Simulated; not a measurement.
# Minibands of ZrS2/MgBr2 superlattices, part 4 of 4

How do the layer thicknesses change the gap of ZrS2/MgBr2? The crystals are ZrS2 1T layers and MgBr2 1T layers, on a common net of side 3.83 Å (+4.4 % and +0.0 % against typed lattice constants near PBE's). Layer spacings come from each crystal relaxed along the normal on that net, and the joins take the mean spacing. The stacks are then relaxed. The first steps treat the bulk crystals alone. r2SCAN has lattice constants of its own, so the true strain differs.

r2SCAN+D3(BJ) DFT, plane waves, PAW files (the session's first sound run).

So far, gap on path (eV): step 3 (the bulk crystal and its band edges, strain 0.0436, crystal ZrS2 1T layers) 1.35; step 5 (the bulk crystal and its band edges, strain 0, crystal MgBr2 1T layers) 5.20; step 7 (band edges of the superlattice, atomic layers of each crystal 3×12) 1.83; step 10 (band edges of the superlattice, atomic layers of each crystal 3×6) 1.82.

### Step 11. Minibands and complex bands along the stacking, atomic layers of each crystal 3×6

This step: r2SCAN DFT, plane waves, PAW files; complex bands by layer matching along the plane's normal.

The whole cell is now the period, so open channels are minibands and Im kz is the decay through the stack.

input.yaml

```yaml
crystal:
  lattice:
    - [3.83, 0.0, 0.0]
    - [-1.915, 3.3168772965, 0.0]
    - [0.0, 0.0, 18.249896608]
  atoms:
    - { symbol: S, position: [0.3333333333, 0.6666666667, 0.0] }
    - { symbol: Zr, position: [0.0, 0.0, 0.0747735163] }
    - { symbol: S, position: [0.6666666667, 0.3333333333, 0.1495470327] }
    - { symbol: Br, position: [0.3333333333, 0.6666666667, 0.3211153791] }
    - { symbol: Mg, position: [0.0, 0.0, 0.4031078349] }
    - { symbol: Br, position: [0.6666666667, 0.3333333333, 0.4851002907] }
    - { symbol: Br, position: [0.3333333333, 0.6666666667, 0.664446742] }
    - { symbol: Mg, position: [0.0, 0.0, 0.7464391978] }
    - { symbol: Br, position: [0.6666666667, 0.3333333333, 0.8284316535] }
kpoints:
  mp_grid: { grid: [8, 8, 2] }
scf:
  occupations: { method: fixed }
  max_iter: 120
hamiltonian:
  xc: r2scan
output:
  eigenvalues: true
  transmission:
    leads: [[0, 0]]
    kpoints: [[0.0, 0.0], [0.0, -0.5]]
    e_range: [-1.5, 3.32]
    de: 0.07
```

Started as:

```
$ dft run input.yaml --threads 4 --pin off --max-ram 10240MiB --backend cpu --events-out ev --progress --plain --runs-dir out
```

Numbers of over 12 decimals in the logs are rounded to 6 here.

Output:

```text
[...]
Crystal: 9 atoms, lattice volume = 231.840 Å³
Basis set: ecut = 500 eV, 5785 PW (Γ), exchange–correlation on 120×120×540 points (64 copies of the dense FFT grid, shifted against one another)
Bands: 45, of which v1, the nominal top of the filled ones, is band 36 counted from 1 (35 counted from 0)
Symmetry: 12 space group operations
[...]
k-points: 20 of 128
[...]
SCF iter   1: F=—  HF=-21046.390353 eV  |F-HF|=—  |Δ(HF+E_count)|=         —  Δρ=5.72e-3  dr2=1.70e-1  dr2_τ=4.69e-2  ethr=1.77e-3  ⟨swp⟩=5.0  Hψ=3061  notcnv=0  defer=132
[...]
SCF iter   7: F=-21046.462721 eV  HF=-21046.462721 eV  |F-HF|=7.35e-10  |Δ(HF+E_count)|=   8.54e-7  Δρ=4.23e-6  dr2=7.60e-8  dr2_τ=2.47e-9  ethr=1.39e-10  ⟨swp⟩=13.4  Hψ=4635  notcnv=0
SCF 1 converged in 7 iterations: F = -21046.462721 eV  dr2 = 7.60e-8
[...]
transmission: 30 of 60 steps passed
transmission: 60 of 60 steps passed
SCF converged after 7 iterations
Free energy (F): -21046.462721 eV
[...]
Internal energy: -21046.462721 eV  (E = F + TS)
E sigma→0 (E₀):  -21046.462721 eV
Fermi energy:    3.963341 eV
[...]
--- Band table (eV; the first three rows and the last of 20) ---
  k-point 0: bands = [... 32 lower, 3.0437, 3.8382, 3.8382, 3.8453, 5.9227, 5.9227, 7.2024, 8.7047, ... 5 higher]
  k-point 1: bands = [... 32 lower, 3.0454, 3.7438, 3.8382, 3.8382, 5.9227, 5.9227, 7.2082, 8.7822, ... 5 higher]
  k-point 2: bands = [... 32 lower, 2.9979, 3.1273, 3.5150, 3.9443, 6.0572, 6.3489, 7.3619, 8.9783, ... 5 higher]
  k-point 19: bands = [... 32 lower, 2.4091, 2.4936, 2.6752, 2.8878, 6.3813, 7.3596, 7.4160, 9.2089, ... 5 higher]
--- Transmission ---
  basis      : 127 plane waves across, 30 finite elements along
  points     : 2, as listed
[...]
channels       : 0.000000e0 a spin
[...]
slowest decay  : 0.2659 /Å at (0.0000, 0.0000)
```

Run time: 25 s. Hardware: 4 threads of AMD EPYC 7R43, shared host; peak memory 1.3 GiB; 85 s of CPU time.

Numbers from this step:

| Item | Value |
| --- | --- |
| decay constant at the filling level, zone centre | 0.2659 Å⁻¹ |
| decay constant at the filling level, slowest listed point | 0.2659 Å⁻¹ |

Lower lead, k parallel (0, 0); values up to 0.9875 1/Å, a degenerate pair printed once or twice; energies at which all values exceed this have no row. Im kz of the slowest decaying states against energy, zero at the highest filled level on the SCF mesh:

```csv
energy (eV),decay 1 (Å⁻¹),decay 2 (Å⁻¹),decay 3 (Å⁻¹),decay 4 (Å⁻¹)
-1.50,0.0313,0.501,-,-
-1.29,0.186,-,-,-
-1.15,0.333,-,-,-
-0.94,0.0316,0.173,-,-
-0.73,0.0899,0.452,-,-
-0.52,0.103,0.536,-,-
-0.38,0.0933,0.560,-,-
-0.17,0.519,-,-,-
-0.03,0.103,0.590,-,-
0.04,0.132,0.633,-,-
0.18,0.170,0.690,-,-
0.39,0.208,0.750,-,-
0.60,0.235,0.796,-,-
0.81,0.255,0.833,-,-
0.95,0.266,0.853,-,-
1.16,0.279,0.877,-,-
1.37,0.289,0.888,-,-
1.58,0.296,0.882,0.968,-
1.72,0.299,0.863,0.956,-
1.93,0.302,0.753,0.941,-
2.14,0.303,0.857,0.924,-
2.28,0.302,0.901,0.971,-
2.49,0.297,0.907,0.935,-
2.70,0.288,0.897,0.907,-
2.91,0.272,0.855,0.904,-
3.05,0.250,0.824,0.901,-
3.26,0.141,0.767,0.894,-
```

Lower lead, k parallel (0, -0.5); values up to 0.9875 1/Å, a degenerate pair printed once or twice; energies at which all values exceed this have no row. Table of Im kz of the slowest decaying states by energy, zero at the highest filled level on the SCF mesh:

```csv
energy (eV),decay 1 (Å⁻¹),decay 2 (Å⁻¹),decay 3 (Å⁻¹),decay 4 (Å⁻¹)
-1.50,0.0413,0.146,-,-
-1.29,0.0975,0.170,0.255,-
-1.15,0.144,0.193,0.303,-
-0.94,0.187,0.325,0.353,-
-0.73,0.154,0.388,0.423,-
-0.52,0.264,0.416,0.486,-
-0.38,0.298,0.431,0.518,-
-0.17,0.334,0.450,0.557,-
-0.03,0.352,0.461,0.578,-
0.04,0.360,0.466,0.587,0.985
0.18,0.374,0.475,0.604,0.971
0.39,0.389,0.486,0.625,0.950
0.60,0.401,0.494,0.642,0.928
0.81,0.408,0.501,0.655,0.905
0.95,0.411,0.505,0.663,0.890
1.16,0.412,0.509,0.672,0.865
1.37,0.407,0.512,0.679,0.839
1.58,0.390,0.514,0.684,0.810
1.72,0.359,0.514,0.686,0.789
1.93,0.356,0.514,0.688,0.754
2.14,0.448,0.513,0.688,0.712
2.28,0.493,0.512,0.675,0.687
2.49,0.511,0.575,0.592,0.684
2.70,0.518,0.632,0.679,-
2.91,0.503,0.649,0.670,-
3.05,0.499,0.651,0.661,-
3.26,0.481,0.559,0.631,0.650
```

At +0.95 eV, the grid energy nearest the filling level (the middle of the gap on the SCF mesh), the slowest state at the listed wavevectors decays with κ = 0.266 Å⁻¹, its amplitude falling by e over 3.8 Å.

### Step 12. Relaxation, stack ZrS2 6 / MgBr2 3, atomic layers of each crystal 6×3

This step: r2SCAN+D3(BJ) DFT, plane waves, PAW files.

System of this step: ZrS2 (6) / MgBr2 (3). The cell holds 9 atoms: 4 S, 2 Zr, 2 Br and 1 Mg. Its edges and angles: a = 3.830 Å, b = 3.830 Å, c = 17.703 Å, α = 90.0°, β = 90.0°, γ = 120.0°. Regions: 0: ZrS2, 6 atoms (4 S and 2 Zr); 1: MgBr2, 3 atoms (2 Br and 1 Mg). The structure's axis is c.

The stack is relaxed at a fixed cell, since the spacings at the joins were only estimated. The total length stays as laid.

input.yaml

```yaml
crystal:
  lattice:
    - [3.83, 0.0, 0.0]
    - [-1.915, 3.3168772965, 0.0]
    - [0.0, 0.0, 17.7025075922]
  atoms:
    - { symbol: S, position: [0.3333333333, 0.6666666667, 0.0] }
    - { symbol: Zr, position: [0.0, 0.0, 0.0770856295] }
    - { symbol: S, position: [0.6666666667, 0.3333333333, 0.1541712591] }
    - { symbol: S, position: [0.3333333333, 0.6666666667, 0.3230261492] }
    - { symbol: Zr, position: [0.0, 0.0, 0.4001117787] }
    - { symbol: S, position: [0.6666666667, 0.3333333333, 0.4771974083] }
    - { symbol: Br, position: [0.3333333333, 0.6666666667, 0.6540709144] }
    - { symbol: Mg, position: [0.0, 0.0, 0.7385987041] }
    - { symbol: Br, position: [0.6666666667, 0.3333333333, 0.8231264939] }
kpoints:
  mp_grid: { grid: [8, 8, 2] }
scf:
  occupations: { method: fixed }
  max_iter: 120
hamiltonian:
  xc: r2scan
  dispersion: d3bj
output:
  eigenvalues: false
  forces: true
relax:
  f_tol: 0.02
  max_steps: 40
```

Output:

```text
[...]
Crystal: 9 atoms, lattice volume = 224.886 Å³
Basis set: ecut = 500 eV, 5651 PW (Γ), exchange–correlation on 120×120×540 points (64 copies of the dense FFT grid, shifted against one another)
Bands: 45, of which v1, the nominal top of the filled ones, is band 36 counted from 1 (35 counted from 0)
Symmetry: 12 space group operations
[...]
k-points: 20 of 128
[...]
- { symbol: Zr, position: [0.0, 0.0, 0.077086] }
    - { symbol: S, position: [0.666667, 0.333333, 0.154171] }
    - { symbol: S, position: [0.333333, 0.666667, 0.323026] }
    - { symbol: Zr, position: [0.0, 0.0, 0.400112] }
    - { symbol: S, position: [0.666667, 0.333333, 0.477197] }
    - { symbol: Br, position: [0.333333, 0.666667, 0.654071] }
    - { symbol: Mg, position: [0.0, 0.0, 0.738599] }
    - { symbol: Br, position: [0.666667, 0.333333, 0.823126] }
[...]
[key lines of the parts left out:]
SCF converged after 2 iterations
Free energy (F): -19542.433403 eV
Fermi energy:    5.115623 eV
```

Run time: 16 s. Hardware: 4 threads; peak memory 1.2 GiB.

No atom moved by 0.005 Å in the relaxation.

The largest force component on a free atom ends at 0.011 eV/Å.

### Step 13. Band edges of the superlattice, atomic layers of each crystal 6×3

This step: r2SCAN DFT, plane waves, PAW files.

Another period, with its own band edges.

input.yaml, as its differences from that of step 12:

```diff
@@ -17,2 +17,3 @@
   mp_grid: { grid: [8, 8, 2] }
+  band_path: { path: [VBM, CBM], npoints: 24 }
 scf:
@@ -22,8 +23,6 @@
   xc: r2scan
-  dispersion: d3bj
 output:
-  eigenvalues: false
-  forces: true
-relax:
-  f_tol: 0.02
-  max_steps: 40
+  eigenvalues: true
+  write_potential: true
+  write_density: true
+  volumetric_format: npy
```

Output:

```text
[...]
Crystal: 9 atoms, lattice volume = 224.886 Å³
Basis set: ecut = 500 eV, 5651 PW (Γ), exchange–correlation on 120×120×540 points (64 copies of the dense FFT grid, shifted against one another)
Bands: 45, of which v1, the nominal top of the filled ones, is band 36 counted from 1 (35 counted from 0)
Symmetry: 12 space group operations
[...]
k-points: 20 of 128
[...]
--- Band table (eV; the first three rows and the last of 20) ---
  k-point 0: bands = [... 32 lower, 4.7216, 4.7970, 4.7970, 5.0914, 6.8381, 6.8381, 6.8610, 6.8610, ... 5 higher]
  k-point 1: bands = [... 32 lower, 4.7223, 4.7964, 4.7964, 4.9288, 6.8380, 6.8380, 6.8610, 6.8610, ... 5 higher]
  k-point 2: bands = [... 32 lower, 4.3864, 4.4827, 4.4910, 5.1156, 6.9566, 7.0126, 7.2637, 7.2868, ... 5 higher]
  k-point 19: bands = [... 32 lower, 3.3700, 3.5680, 3.7553, 3.8322, 7.2780, 7.3325, 8.2367, 8.3147, ... 5 higher]
[key lines of the parts left out:]
SCF converged after 8 iterations
Free energy (F): -19541.142559 eV
Fermi energy:    5.115581 eV
```

Elapsed: 43 s, on 4 threads; peak memory 1.2 GiB; 2.8 min of CPU time.

The searched edges give 1.60 eV, against 1.61 eV on the mesh.

### Step 14. Minibands and complex bands along the stacking, atomic layers of each crystal 6×3

This step: r2SCAN DFT, plane waves, PAW files; complex bands by layer matching along the plane's normal.

The whole cell is now the period, so open channels are minibands and Im kz is the decay through the stack.

input.yaml, as its differences from that of step 13:

```diff
@@ -17,3 +17,2 @@
   mp_grid: { grid: [8, 8, 2] }
-  band_path: { path: [VBM, CBM], npoints: 24 }
 scf:
@@ -25,4 +24,6 @@
   eigenvalues: true
-  write_potential: true
-  write_density: true
-  volumetric_format: npy
+  transmission:
+    leads: [[0, 0]]
+    kpoints: [[0.0, 0.0], [0.0, -0.5]]
+    e_range: [-1.5, 3.1]
+    de: 0.07
```

Output:

```text
[...]
Crystal: 9 atoms, lattice volume = 224.886 Å³
Basis set: ecut = 500 eV, 5651 PW (Γ), exchange–correlation on 120×120×540 points (64 copies of the dense FFT grid, shifted against one another)
Bands: 45, of which v1, the nominal top of the filled ones, is band 36 counted from 1 (35 counted from 0)
Symmetry: 12 space group operations
[...]
k-points: 20 of 128
[...]
k-point 2: bands = [... 32 lower, 4.3864, 4.4827, 4.4910, 5.1156, 6.9566, 7.0126, 7.2637, 7.2868, ... 5 higher]
  k-point 19: bands = [... 32 lower, 3.3700, 3.5680, 3.7553, 3.8322, 7.2780, 7.3325, 8.2367, 8.3147, ... 5 higher]
--- Transmission ---
  basis      : 127 plane waves across, 29 finite elements along
  points     : 2, as listed
[...]
channels       : 0.000000e0 a spin
[...]
slowest decay  : 0.2358 /Å at (0.0000, 0.0000)
[key lines of the parts left out:]
SCF converged after 8 iterations
Free energy (F): -19541.142559 eV
Fermi energy:    5.115581 eV
```

Elapsed: 27 s, on 4 threads; peak memory 1.3 GiB; 91 s of CPU time.

Lower lead, k parallel (0, 0); values up to 1.018 1/Å, a degenerate pair printed once or twice; energies at which all values exceed this have no row. The Im kz of the slowest decaying states by energy, zero at the highest filled level on the SCF mesh:

```csv
energy (eV),decay 1 (Å⁻¹),decay 2 (Å⁻¹),decay 3 (Å⁻¹),decay 4 (Å⁻¹)
-1.5000,0.0590,0.378,-,-
-1.2200,0.0657,0.396,-,-
-1.0100,0.461,-,-,-
-0.7300,0.476,-,-,-
-0.5200,0.0648,0.413,-,-
-0.2400,0.0483,0.399,-,-
-0.0300,0.535,-,-,-
0.2500,0.153,0.619,1.01,-
0.5300,0.203,0.669,0.966,-
0.7400,0.229,0.695,0.929,-
1.0200,0.254,0.722,0.869,-
1.2300,0.267,0.753,0.797,1.01
1.5100,0.280,0.725,0.983,-
1.7200,0.285,0.303,0.759,0.961
2.0000,0.287,0.668,0.777,0.933
2.2800,0.283,0.741,0.764,0.915
2.4900,0.272,0.762,0.934,-
2.7700,0.233,0.766,0.845,0.927
2.9800,0.697,0.765,0.976,-
```

At the listed wavevectors the last open channel is at -0.03 eV and the next at +2.98 eV on the grid, wider than the gap, since narrow bands can fall between grid energies. At +0.81 eV, the grid energy nearest the filling level (the middle of the gap on the SCF mesh), the slowest state at the listed wavevectors decays with κ = 0.236 Å⁻¹, its amplitude falling by e over 4.2 Å.

### Step 15. A repeat with changed settings

This step: r2SCAN DFT, plane waves, PAW files; complex bands by layer matching along the plane's normal; changed: kpoints.mp_grid.kspacing = 0.3.

This run repeats an earlier one, its twin (the minibands run), with one setting changed (kpoints.mp_grid.kspacing; files written aside). The setting was drawn as a possible misstep, on purpose.

input.yaml, as its differences from that of step 14:

```diff
@@ -16,3 +16,3 @@
 kpoints:
-  mp_grid: { grid: [8, 8, 2] }
+  mp_grid: { grid: [8, 8, 2], kspacing: 0.3 }
 scf:
```

Output:

```text
Error: invalid value for `kpoints.mp_grid.kspacing`: mutually exclusive with `grid` — set one or the other
```

Run time: 0.23 s. Hardware: 4 threads; peak memory 0.12 GiB.

The program refused the input before any cycle.

The program's message: “Error: invalid value for `kpoints.mp_grid.kspacing`: mutually exclusive with `grid` — set one or the other”

The change that led to it: kpoints.mp_grid.kspacing = 0.3.

### Step 16. Outcome

```yaml
gap_3_12_layers: 1.83 eV
gap_3_6_layers: 1.82 eV
gap_6_3_layers: 1.60 eV
least_decay_at_plus_0p95_ev_listed_points_3_12_layers: 0.280 Å⁻¹
least_decay_at_plus_0p95_ev_listed_points_3_6_layers: 0.266 Å⁻¹
least_decay_at_plus_0p81_ev_listed_points_6_3_layers: 0.236 Å⁻¹
```

What this shows: The gap is smallest for 6+3 layers and largest for 3+12, a spread of 0.22 eV (1.60 to 1.83 eV). Both layers differ between these two. Thickening the second crystal alone, from 6 to 12 planes, takes the gap from 1.82 to 1.83 eV. r2SCAN still narrows gaps, if less than LDA and GGA do.

[Logs are printed without paths, hosts, clocks, repeated set-up lines and the standing remarks that a program may print on its own settings, such as how far it seeks lower states.]

[Hosts, paths, dates, database ids (printed as entryN), source tags and the programs' standing remarks are cut or masked in the printed files.]
